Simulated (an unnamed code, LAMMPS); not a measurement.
# Glassy 56SiO2-19BaO-25CaO (mol %) (82 atoms) in motion, part 2 of 3

How do the atoms of glassy 56SiO2-19BaO-25CaO (mol %) (82 atoms) move, and what local order do they keep?

unnamed code; Kohn-Sham DFT, PBE, PAW (set soft_2), plane waves.

The cell: 18 Si, 6 Ba, 8 Ca and 50 O. The quench rate of 10 K/ps is many orders above laboratory rates. The starting topology of bonds comes from the classical model. Only the Γ point is sampled, in a cell whose shortest periodic width is 11 Å. The levels lack spin–orbit coupling.

So far. Step 3 (Dynamics started at 300 K): Mean square displacement from the first frame to the last: Si 0.061 Å², Ba 0.14 Å², Ca 0.10 Å², O 0.098 Å².

**3. Dynamics started at 300 K (continued)**

The mean square displacement by time lag:

| time lag (fs) | Ba (Å²) | Ca (Å²) | O (Å²) | Si (Å²) |
| --- | --- | --- | --- | --- |
| 1.0 | 7.0e-6 | 2.4e-5 | 7.8e-5 | 4.8e-5 |
| 10.0 | 7.1e-4 | 0.00243 | 0.00701 | 0.00422 |
| 15.0 | 0.00159 | 0.00540 | 0.0139 | 0.00818 |
| 25.0 | 0.00442 | 0.0143 | 0.0279 | 0.0150 |
| 35.0 | 0.00860 | 0.0262 | 0.0403 | 0.0189 |
| 44.0 | 0.0134 | 0.0381 | 0.0517 | 0.0221 |
| 49.0 | 0.0165 | 0.0447 | 0.0577 | 0.0241 |
| 59.0 | 0.0234 | 0.0572 | 0.0676 | 0.0280 |
| 69.0 | 0.0311 | 0.0679 | 0.0764 | 0.0325 |
| 74.0 | 0.0353 | 0.0724 | 0.0816 | 0.0353 |
| 83.0 | 0.0432 | 0.0789 | 0.0917 | 0.0405 |
| 93.0 | 0.0524 | 0.0839 | 0.101 | 0.0442 |
| 103.0 | 0.0621 | 0.0867 | 0.107 | 0.0453 |
| 108.0 | 0.0670 | 0.0874 | 0.109 | 0.0456 |
| 118.0 | 0.0771 | 0.0877 | 0.112 | 0.0470 |

Over the second half of 236 fs the temperature averages 490 K with swings of 36 K r.m.s. The conserved energy stays within 0.18 meV/atom, peak to peak. From first frame to last Ba has the largest mean square displacement, 0.14 Å² at the end; the farthest move is 0.59 Å. The mean temperature of 490 K lies well off the 300 K of the input: without a thermostat, the energy that the start releases heats the cell. The count of bonds goes from 157 in the first frame to 162 in the last, by one set of cutoffs: 2 pairs passed out of them and 7 came within. The run spans 0.24 ps, too short for its means to be equilibrium values.

**4. Structure statistics late in the run**

The g(r) is a mean over the second half; what follows it is taken at the last frame.

Density 3.34 g/cm³, 14.84 Å³ an atom.

Mean of 15 frames. Pair distribution functions g(r), in bins of 0.2 Å:

| r (Å) | total | O-O | O-Si | O-Ca | O-Ba | Si-Si | Si-Ca |
| --- | --- | --- | --- | --- | --- | --- | --- |
| 1.50 | 0.80 | 0.00 | 3.01 | 0.00 | 0.00 | 0.00 | 0.00 |
| 1.70 | 2.94 | 0.00 | 11.01 | 0.00 | 0.00 | 0.00 | 0.00 |
| 1.90 | 0.06 | 0.00 | 0.24 | 0.00 | 0.00 | 0.00 | 0.00 |
| 2.10 | 0.11 | 0.00 | 0.00 | 0.92 | 0.00 | 0.00 | 0.00 |
| 2.30 | 0.55 | 0.02 | 0.00 | 4.44 | 0.12 | 0.00 | 0.00 |
| 2.50 | 0.98 | 1.34 | 0.00 | 2.54 | 2.02 | 0.00 | 0.00 |
| 2.70 | 1.73 | 3.71 | 0.00 | 0.79 | 2.92 | 0.00 | 0.00 |
| 2.90 | 0.83 | 1.33 | 0.04 | 0.34 | 2.29 | 1.22 | 0.43 |
| 3.10 | 0.78 | 0.80 | 0.26 | 0.31 | 1.07 | 4.36 | 1.19 |
| 3.30 | 0.91 | 0.91 | 0.70 | 0.52 | 0.83 | 1.18 | 1.84 |
| 3.50 | 1.04 | 0.83 | 0.98 | 0.42 | 0.84 | 0.08 | 4.03 |
| 3.70 | 1.05 | 0.79 | 1.23 | 0.94 | 0.65 | 0.07 | 2.85 |
| 3.90 | 0.99 | 0.66 | 1.27 | 1.25 | 0.85 | 0.30 | 0.96 |
| 4.10 | 1.05 | 0.71 | 1.54 | 1.10 | 0.77 | 0.88 | 0.58 |
| 4.30 | 1.13 | 0.88 | 1.69 | 1.04 | 1.06 | 0.92 | 0.47 |
| 4.50 | 1.02 | 1.00 | 1.16 | 1.19 | 0.88 | 0.90 | 0.83 |
| 4.70 | 1.06 | 0.98 | 0.94 | 1.63 | 1.37 | 1.06 | 0.73 |
| 4.90 | 1.04 | 1.13 | 0.75 | 1.53 | 1.10 | 1.05 | 1.04 |
| 5.10 | 1.02 | 1.24 | 0.70 | 1.20 | 1.20 | 1.20 | 1.09 |

Bonds by pair of elements; cutoffs follow the first minimum of g(r), held within bounds set by covalent radii, and pairs that aren't listed don't count as bonded:

| pair A-B | cutoff (Å) | bonds | mean length (Å) | spread (Å) | shortest (Å) | B about A | A about B |
| --- | --- | --- | --- | --- | --- | --- | --- |
| O-Si | 2.16 | 72 | 1.65 | 0.061 | 1.55 | 1.44 | 4 |
| O-Ca | 3.18 | 45 | 2.45 | 0.205 | 2.18 | 0.9 | 5.62 |
| O-Ba | 3.29 | 45 | 2.85 | 0.221 | 2.47 | 0.9 | 7.5 |

How many atoms have how many bonded neighbours:

| element | mean | 2 | 3 | 4 | 5 | 6 | 7 | 9 |
| --- | --- | --- | --- | --- | --- | --- | --- | --- |
| Ba | 7.5 | 0 | 0 | 0 | 1 | 1 | 1 | 3 |
| Ca | 5.62 | 0 | 0 | 0 | 4 | 3 | 1 | 0 |
| O | 3.24 | 10 | 21 | 16 | 3 | 0 | 0 | 0 |
| Si | 4 | 0 | 0 | 18 | 0 | 0 | 0 | 0 |

Bond angles, per cent of each kind in bins of 5°:

| angle (°) | O-Si-O | O-Ca-O | Ba-O-Si | Ca-O-Si |
| --- | --- | --- | --- | --- |
| 55–60 | 0.0 | 2.8 | 0.0 | 0.0 |
| 60–65 | 0.0 | 5.7 | 0.0 | 0.0 |
| 65–70 | 0.0 | 0.9 | 0.0 | 0.0 |
| 70–75 | 0.0 | 2.8 | 1.8 | 1.9 |
| 75–80 | 0.0 | 10.4 | 1.8 | 1.9 |
| 80–85 | 0.0 | 8.5 | 7.4 | 1.9 |
| 85–90 | 0.0 | 11.3 | 5.6 | 5.8 |
| 90–95 | 1.8 | 8.5 | 13.0 | 7.7 |
| 95–100 | 5.6 | 6.6 | 18.5 | 1.9 |
| 100–105 | 18.5 | 0.9 | 1.8 | 9.6 |
| 105–110 | 27.8 | 3.8 | 7.4 | 0.0 |
| 110–115 | 25.0 | 4.7 | 9.3 | 9.6 |
| 115–120 | 14.8 | 5.7 | 11.1 | 5.8 |
| 120–125 | 6.5 | 0.9 | 5.6 | 11.5 |
| 125–130 | 0.0 | 6.6 | 3.7 | 17.3 |
| 130–135 | 0.0 | 0.0 | 5.6 | 9.6 |
| 135–140 | 0.0 | 3.8 | 3.7 | 1.9 |
| 140–145 | 0.0 | 3.8 | 1.8 | 7.7 |
| 145–150 | 0.0 | 4.7 | 1.8 | 0.0 |
| 150–155 | 0.0 | 2.8 | 0.0 | 1.9 |
| 155–160 | 0.0 | 0.9 | 0.0 | 0.0 |
| 160–165 | 0.0 | 1.9 | 0.0 | 3.9 |
| 165–170 | 0.0 | 0.9 | 0.0 | 0.0 |
| 170–175 | 0.0 | 0.9 | 0.0 | 0.0 |

Bond angles (no mean is given where the spread exceeds 20°):

| angle | count | mean (°) | spread (°) |
| --- | --- | --- | --- |
| O-Si-O | 108 | 109 | 6.5 |
| O-Ca-O | 106 | - | - |
| Ba-O-Si | 54 | 107 | 17.7 |
| Ca-O-Si | 52 | - | - |

Oxygen atoms by the number of network formers (Si, P, Ge, B, Al, As, Ga) bound to them:

| network formers bound to O | O atoms | per cent |
| --- | --- | --- |
| 0 | 0 | 0 |
| 1 | 28 | 56 |
| 2 | 22 | 44 |

Network units: each former by its oxygen neighbours and how many of them bridge to another former:

| former | O neighbours | bridging O | atoms |
| --- | --- | --- | --- |
| Si | 4 | 1 | 3 |
| Si | 4 | 2 | 7 |
| Si | 4 | 3 | 5 |
| Si | 4 | 4 | 3 |

Bond length by coordination (bonds to H left out):

| element | coordination | atoms | mean bond length (Å) |
| --- | --- | --- | --- |
| Ba | 5 | 1 | 2.69 |
| Ba | 6 | 1 | 2.83 |
| Ba | 7 | 1 | 2.79 |
| Ba | 9 | 3 | 2.89 |
| Ca | 5 | 4 | 2.38 |
| Ca | 6 | 3 | 2.5 |
| Ca | 7 | 1 | 2.54 |
| O | 2 | 10 | 1.65 |
| O | 3 | 21 | 2.13 |
| O | 4 | 16 | 2.38 |
| O | 5 | 3 | 2.52 |

Rings of the network by King's shortest-path rule, up to 12 atoms, one path for each pair of neighbours; H, halogens, alkali and alkaline-earth atoms are left out, and the last column divides by all other atoms, bonded or not:

| ring size (atoms) | rings | per network atom |
| --- | --- | --- |
| 10 | 1 | 0.015 |

For some of the pairs, g(r) has its first main peak near 2.7 Å (O-O), 1.6 Å (O-Si), 2.3 Å (O-Ca), 2.8 Å (O-Ba), 3.1 Å (Si-Si) and 3.5 Å (Si-Ca). By these cutoffs 50 % of Ba atoms have 9, 50 % of Ca atoms have 5, 42 % of O atoms have 3 and all Si atoms have 4 bonded neighbours. The O-Si-O angle averages 109° with a spread of 6°. 44 % of the oxygens bridge two formers (Si) and 56 % are non-bridging. The commonest Si unit has 4 oxygens, 2 of them shared with other formers (7 of 18 atoms). All rings counted have 10 atoms.

**5. Single point at the last frame**

The last frame is solved once more, with the analyses that the dynamics left out.

File input.yaml:

```yaml
crystal:
  lattice:
    - [10.67573, 0.0, 0.0]
    - [0.0, 10.67573, 0.0]
    - [0.0, 0.0, 10.67573]
  atoms:
    - { symbol: Si, position: [0.15388, 0.80763, 0.75433] }
    - { symbol: Si, position: [0.81612, 0.06139, 0.82883] }
    - { symbol: Si, position: [0.4467, 0.07208, 0.76038] }
    - { symbol: Si, position: [0.6424, 0.3453, 0.49414] }
    - { symbol: Si, position: [0.64083, 0.31017, 0.21098] }
    - { symbol: Si, position: [0.40829, 0.65847, 0.67345] }
    - { symbol: Si, position: [0.42026, 0.66567, 0.09079] }
    - { symbol: Si, position: [0.98684, 0.69833, 0.34947] }
    - { symbol: Si, position: [0.6283, 0.89249, 0.31016] }
    - { symbol: Si, position: [0.33303, 0.91303, 0.95985] }
    - { symbol: Si, position: [0.25262, 0.57259, 0.29794] }
    - { symbol: Si, position: [0.21217, 0.21452, 0.68626] }
    - { symbol: Si, position: [0.65231, 0.04922, 0.56367] }
    - { symbol: Si, position: [0.89452, 0.18196, 0.28331] }
    - { symbol: Si, position: [0.10752, 0.34085, 0.1707] }
    - { symbol: Si, position: [0.88902, 0.68316, 0.81353] }
    - { symbol: Si, position: [0.05178, 0.94599, 0.25511] }
    - { symbol: Si, position: [0.35648, 0.42688, 0.54413] }
    - { symbol: Ba, position: [0.11991, 0.66081, 0.02346] }
    - { symbol: Ba, position: [0.70287, 0.6627, 0.53027] }
    - { symbol: Ba, position: [0.35249, 0.33167, 0.00176] }
    - { symbol: Ba, position: [0.10272, 0.1021, 0.96973] }
    - { symbol: Ba, position: [0.66576, 0.41068, 0.83013] }
    - { symbol: Ba, position: [0.97042, 0.39815, 0.48997] }
    - { symbol: Ca, position: [0.55823, 0.08504, 0.04969] }
    - { symbol: Ca, position: [0.97402, 0.99524, 0.57249] }
    - { symbol: Ca, position: [0.8431, 0.90434, 0.05689] }
    - { symbol: Ca, position: [0.73421, 0.61403, 0.15057] }
    - { symbol: Ca, position: [0.36689, 0.1044, 0.27456] }
    - { symbol: Ca, position: [0.01016, 0.35992, 0.82149] }
    - { symbol: Ca, position: [0.6249, 0.78556, 0.85907] }
    - { symbol: Ca, position: [0.29827, 0.85032, 0.45209] }
    - { symbol: O, position: [0.35248, 0.5647, 0.00327] }
    - { symbol: O, position: [0.20758, 0.29358, 0.80972] }
    - { symbol: O, position: [0.83196, 0.71321, 0.95435] }
    - { symbol: O, position: [0.06566, 0.87783, 0.12575] }
    - { symbol: O, position: [0.52511, 0.02387, 0.64436] }
    - { symbol: O, position: [0.18087, 0.47889, 0.20764] }
    - { symbol: O, position: [0.76856, 0.21153, 0.21073] }
    - { symbol: O, position: [0.13738, 0.88353, 0.62416] }
    - { symbol: O, position: [0.53589, 0.6313, 0.75214] }
    - { symbol: O, position: [0.5124, 0.18927, 0.84188] }
    - { symbol: O, position: [0.51103, 0.22833, 0.20037] }
    - { symbol: O, position: [0.802, 0.76348, 0.71317] }
    - { symbol: O, position: [0.70149, 0.00254, 0.90657] }
    - { symbol: O, position: [0.33483, 0.52417, 0.6544] }
    - { symbol: O, position: [0.50127, 0.4077, 0.52442] }
    - { symbol: O, position: [0.93666, 0.63669, 0.21139] }
    - { symbol: O, position: [0.46954, 0.92972, 0.34145] }
    - { symbol: O, position: [0.68714, 0.94345, 0.45579] }
    - { symbol: O, position: [0.30146, 0.09473, 0.72302] }
    - { symbol: O, position: [0.17249, 0.99403, 0.33361] }
    - { symbol: O, position: [0.95586, 0.06593, 0.21149] }
    - { symbol: O, position: [0.97802, 0.31306, 0.24901] }
    - { symbol: O, position: [0.77113, 0.05408, 0.66945] }
    - { symbol: O, position: [0.6326, 0.41559, 0.09881] }
    - { symbol: O, position: [0.29603, 0.28702, 0.57143] }
    - { symbol: O, position: [0.21464, 0.2384, 0.18867] }
    - { symbol: O, position: [0.33943, 0.79534, 0.05219] }
    - { symbol: O, position: [0.95285, 0.98589, 0.82815] }
    - { symbol: O, position: [0.67956, 0.74731, 0.3089] }
    - { symbol: O, position: [0.67232, 0.9527, 0.18125] }
    - { symbol: O, position: [0.43711, 0.94106, 0.85112] }
    - { symbol: O, position: [0.3558, 0.03699, 0.04517] }
    - { symbol: O, position: [0.42866, 0.71433, 0.53857] }
    - { symbol: O, position: [0.88827, 0.16638, 0.43281] }
    - { symbol: O, position: [0.04545, 0.72153, 0.79844] }
    - { symbol: O, position: [0.83755, 0.2039, 0.86471] }
    - { symbol: O, position: [0.19921, 0.89542, 0.87908] }
    - { symbol: O, position: [0.27691, 0.47731, 0.4175] }
    - { symbol: O, position: [0.28914, 0.72363, 0.74906] }
    - { symbol: O, position: [0.74656, 0.40559, 0.58215] }
    - { symbol: O, position: [0.97112, 0.85207, 0.35698] }
    - { symbol: O, position: [0.07827, 0.37004, 0.02542] }
    - { symbol: O, position: [0.3768, 0.64789, 0.24026] }
    - { symbol: O, position: [0.8861, 0.52628, 0.7974] }
    - { symbol: O, position: [0.66464, 0.38203, 0.34807] }
    - { symbol: O, position: [0.62844, 0.19068, 0.49903] }
    - { symbol: O, position: [0.16652, 0.68456, 0.35417] }
    - { symbol: O, position: [0.56333, 0.69759, 0.05467] }
    - { symbol: O, position: [0.07277, 0.19291, 0.645] }
    - { symbol: O, position: [0.93666, 0.62668, 0.46904] }
kpoints:
  mp_grid: { grid: [1, 1, 1] }
hamiltonian:
  xc: pbe
scf:
  occupations: { method: fixed }
output:
  forces: true
  stress: true
  populations: intrinsic
  dos:
    method: { smearing: { sigma: 0.08 } }
    de: 0.1
    projected: { site_lists: { Ba: [Ba], Ca: [Ca], O: [O], Si: [Si] } }
  eigenvalues: true
  write_density: true
  write_potential: true
  volumetric_format: npy
```

The run is started by

```bash
> dft run input.yaml --threads 4 --pin off --max-ram 8192MiB --backend cpu --events-out ev --progress --plain --runs-dir out
```

Numbers of over 12 decimals in the logs are rounded to 6 here.

Output:

```text
[...]
Crystal: 82 atoms, lattice volume = 1216.726 Å³
Basis set: ecut = 420 eV, 23847 PW (Γ), exchange–correlation on 144×144×144 points (8 copies of the dense FFT grid, shifted against one another)
Bands: 338, of which v1, the nominal top of the filled ones, is band 256 counted from 1 (255 counted from 0)
Symmetry: 1 space group operations
[...]
k-points: 1
[...]
SCF iter   1: F=—  HF=-90154.610804 eV  |F-HF|=—  |Δ(HF+E_count)|=         —  Δρ=1.88e-3  dr2=5.68e-2  ethr=1.77e-3  ⟨swp⟩=6.0  Hψ=1306  notcnv=0  defer=80
[...]
SCF iter   9: F=-90154.623051 eV  HF=-90154.623051 eV  |F-HF|=2.40e-8  |Δ(HF+E_count)|=   6.11e-8  Δρ=1.36e-6  dr2=2.30e-8  ethr=1.95e-11  ⟨swp⟩=22.0  Hψ=3535  notcnv=0
SCF 1 converged in 9 iterations: F = -90154.623051 eV  dr2 = 2.30e-8
[...]
SCF converged after 9 iterations
Free energy (F): -90154.623051 eV
[...]
Internal energy: -90154.623051 eV  (E = F + TS)
E sigma→0 (E₀):  -90154.623051 eV
Fermi energy:    5.093751 eV
[...]
--- Forces (eV/Å), atoms counted from 1 ---
  atom   1  Si     4.69497121     2.11045925    -2.24039946
  atom   2  Si     0.41391155    -0.12897312    -3.02949428
  atom   3  Si     0.43981487     1.40351882     2.66538223
  atom   4  Si    -1.40574144    -1.57759489    -0.00863640
  atom   5  Si     0.69840931     0.34501866    -0.17952296
  atom   6  Si    -1.24982580    -0.54581266     0.77785409
  atom   7  Si     0.36756885     0.40797185    -1.07613409
  atom   8  Si     1.06163776    -1.16808819    -2.42475710
  atom   9  Si    -2.62502094    -0.69077222     2.00758926
  atom  10  Si    -0.38488707     0.21771543    -0.08001914
  atom  11  Si     1.53951833    -0.06459743     2.32742877
  atom  12  Si     2.16399912     0.43508774    -1.99865679
  atom  13  Si     1.68646499     1.36500112    -0.17415259
  atom  14  Si     0.03283269     1.16877630     2.12648307
[...]
atom  81  O     -1.56416487    -0.35504399    -0.64128251
  atom  82  O     -0.02391088     0.09333144     0.20208028
  max |Σ_I F_I| component: 6.37e-5 eV/Å
--- Stress (GPa, compression-positive) ---
       -0.721560       0.463901      -1.037010
        0.463900       1.520164       0.742014
       -1.037010       0.742014       1.100522
  P = ⅓ Tr σ = 0.6330 GPa (6.330 kbar)
--- Band table (eV) ---
[...]
--- intrinsic populations: 82 sites ---
  site symbol       q [e]
     0     Si      2.3607
     1     Si      2.5053
     2     Si      2.3420
[...]
81      O      7.1748
  spilling = 0.000000 (of n_electrons = 512.000000)
```

Elapsed: 32 s, on 4 threads of Arm Neoverse N1, shared host; peak memory 1.5 GiB.

The run gave:

* free energy: -90154.6231 eV
* free energy per atom: -1099.4466 eV/atom
* SCF cycles: 9
* pressure: 0.633 GPa
* r.m.s. force component: 1.033 eV/Å
* longest force: 5.614 eV/Å
* Fermi energy: 5.094 eV
* gap (highest filled to lowest empty level): 3.78 eV

Neighbours are counted within 2.16 Å (O-Si), 3.18 Å (O-Ca), 3.29 Å (O-Ba), the cutoffs taken from the dynamics.

Length of the force by element and coordination:

| element | coordination | atoms | mean length of the force (eV/Å) | spread | least | most |
| --- | --- | --- | --- | --- | --- | --- |
| Ba | all | 6 | 0.770 | 0.279 | 0.359 | 1.04 |
| Ba | 5 | 1 | 1.04 | 0 | 1.04 | 1.04 |
| Ba | 6 | 1 | 0.429 | 0 | 0.429 | 0.429 |
| Ba | 7 | 1 | 0.949 | 0 | 0.949 | 0.949 |
| Ba | 9 | 3 | 0.734 | 0.283 | 0.359 | 1.04 |
| Ca | all | 8 | 0.903 | 0.583 | 0.226 | 1.86 |
| Ca | 5 | 4 | 0.843 | 0.572 | 0.226 | 1.63 |
| Ca | 6 | 3 | 0.666 | 0.328 | 0.421 | 1.13 |
| Ca | 7 | 1 | 1.86 | 0 | 1.86 | 1.86 |
| O | all | 50 | 1.34 | 0.844 | 0.0832 | 3.90 |
| O | 2 | 10 | 1.32 | 0.616 | 0.627 | 2.77 |
| O | 3 | 21 | 1.30 | 1.06 | 0.0832 | 3.90 |
| O | 4 | 16 | 1.47 | 0.655 | 0.387 | 2.54 |
| O | 5 | 3 | 0.914 | 0.461 | 0.373 | 1.50 |
| Si | all | 18 | 2.37 | 1.13 | 0.449 | 5.61 |

Intrinsic-atomic-orbital charges by element and coordination:

| element | coordination | atoms | mean charge (e) | spread | least | most |
| --- | --- | --- | --- | --- | --- | --- |
| Ba | all | 6 | 1.84 | 0.0197 | 1.80 | 1.86 |
| Ba | 5 | 1 | 1.86 | 0 | 1.86 | 1.86 |
| Ba | 6 | 1 | 1.80 | 0 | 1.80 | 1.80 |
| Ba | 7 | 1 | 1.83 | 0 | 1.83 | 1.83 |
| Ba | 9 | 3 | 1.84 | 0.0146 | 1.82 | 1.85 |
| Ca | all | 8 | 1.74 | 0.0116 | 1.73 | 1.76 |
| Ca | 5 | 4 | 1.74 | 0.0134 | 1.73 | 1.76 |
| Ca | 6 | 3 | 1.74 | 0.0107 | 1.74 | 1.76 |
| Ca | 7 | 1 | 1.74 | 0 | 1.74 | 1.74 |
| O | all | 50 | -1.07 | 0.133 | -1.25 | -0.874 |
| O | 2 | 10 | -0.909 | 0.0166 | -0.929 | -0.874 |
| O | 3 | 21 | -1.09 | 0.123 | -1.25 | -0.909 |
| O | 4 | 16 | -1.13 | 0.103 | -1.25 | -0.941 |
| O | 5 | 3 | -1.21 | 0.0087 | -1.22 | -1.20 |
| Si | all | 18 | 1.60 | 0.0599 | 1.49 | 1.71 |

(Part 2 of 3 ends here.)

[Logs are printed without paths, hosts, clocks, repeated set-up lines and the standing remarks that a program may print on its own settings, such as how far it seeks lower states.]

[Hosts, paths, dates, database ids (printed as entryN), source tags and the programs' standing remarks are cut or masked in the printed files.]
